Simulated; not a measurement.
# Calculated records

```
! title: Simulated STM of Ni monolayer on Fe(100), started antiferromagnetic
! method: plane-wave DFT, PBE, built-in PAW; Tersoff-Hamann images (and 3 further levels or steps)
! program: unnamed code
! settings of one run: cutoff 420 eV, 16×16×1 k-mesh, Fermi-Dirac occupations, smearing width 0.05 eV, collinear spin, surface Ni monolayer on Fe(100), started antiferromagnetic, biases (-0.05, -0.4, -1.2, 0.05, 0.4, 1.2) V, heights (2.5, 4) Å, PAW set soft 2, starting moments 2.5 2.5 2.5 2.5 2.5 2.5 2.5 2.5 2.5 2.5 3 -3 μB
! cost: 6 runs, 24 min in all on 4 threads of Intel Xeon Platinum 8488C (Sapphire Rapids), shared host (the runs of this entry)
! notes: The run is spin-polarised, with a total moment of 28.00 μB a cell (absolute 29.34). The program’s warnings: given moment on shells, moment headroom below auto and seeded moment not kept. Windows of 0.1 eV or less hold few states of the mesh, so their images are sensitive to sampling. The in-plane cell was held at the value typed in, not relaxed.
! work function: 4.42 eV
! filled states, sample bias -0.05 V, setpoint the mean density at 2.5 Å: corrugation 0.20 Å, highest over Ni
! filled states, sample bias -0.05 V, setpoint the mean density at 4 Å: corrugation 0.035 Å, highest over Ni
! filled states, sample bias -0.4 V, setpoint the mean density at 2.5 Å: corrugation 0.17 Å, highest over Ni
! filled states, sample bias -0.4 V, setpoint the mean density at 4 Å: corrugation 0.023 Å, highest over Ni
! filled states, sample bias -1.2 V, setpoint the mean density at 2.5 Å: corrugation 0.14 Å, highest over Ni
! filled states, sample bias -1.2 V, setpoint the mean density at 4 Å: corrugation 0.018 Å, highest over Ni
! empty states, sample bias +0.05 V, setpoint the mean density at 2.5 Å: corrugation 0.24 Å, highest over Ni
! empty states, sample bias +0.05 V, setpoint the mean density at 4 Å: corrugation 0.043 Å, highest over Ni
! empty states, sample bias +0.4 V, setpoint the mean density at 2.5 Å: corrugation 0.27 Å, highest over Ni
! empty states, sample bias +0.4 V, setpoint the mean density at 4 Å: corrugation 0.064 Å, highest over Ni
! empty states, sample bias +1.2 V, setpoint the mean density at 2.5 Å: corrugation 0.23 Å, highest over Ni
! empty states, sample bias +1.2 V, setpoint the mean density at 4 Å: corrugation 0.057 Å, highest over Ni
CELL_PARAMETERS angstrom
4.05879 0.00000 0.00000
0.00000 4.05879 0.00000
0.00000 0.00000 24.12282
ATOMIC_POSITIONS crystal
Fe 0.00000 0.50000 0.35236
Fe 0.50000 0.00000 0.35236
Fe 0.00000 0.00000 0.41185
Fe 0.50000 0.50000 0.41185
Fe 0.00000 0.50000 0.47160
Fe 0.50000 0.00000 0.47160
Fe 0.00000 0.00000 0.52956
Fe 0.50000 0.50000 0.52956
Fe 0.00000 0.50000 0.58984
Fe 0.50000 0.00000 0.58984
Ni 0.00000 0.00000 0.64318
Ni 0.50000 0.50000 0.64318
```

[Logs are printed without paths, hosts, clocks, repeated set-up lines and the standing remarks that a program may print on its own settings, such as how far it seeks lower states.]

[Hosts, paths, dates, database ids (printed as entryN), source tags and the programs' standing remarks are cut or masked in the printed files.]
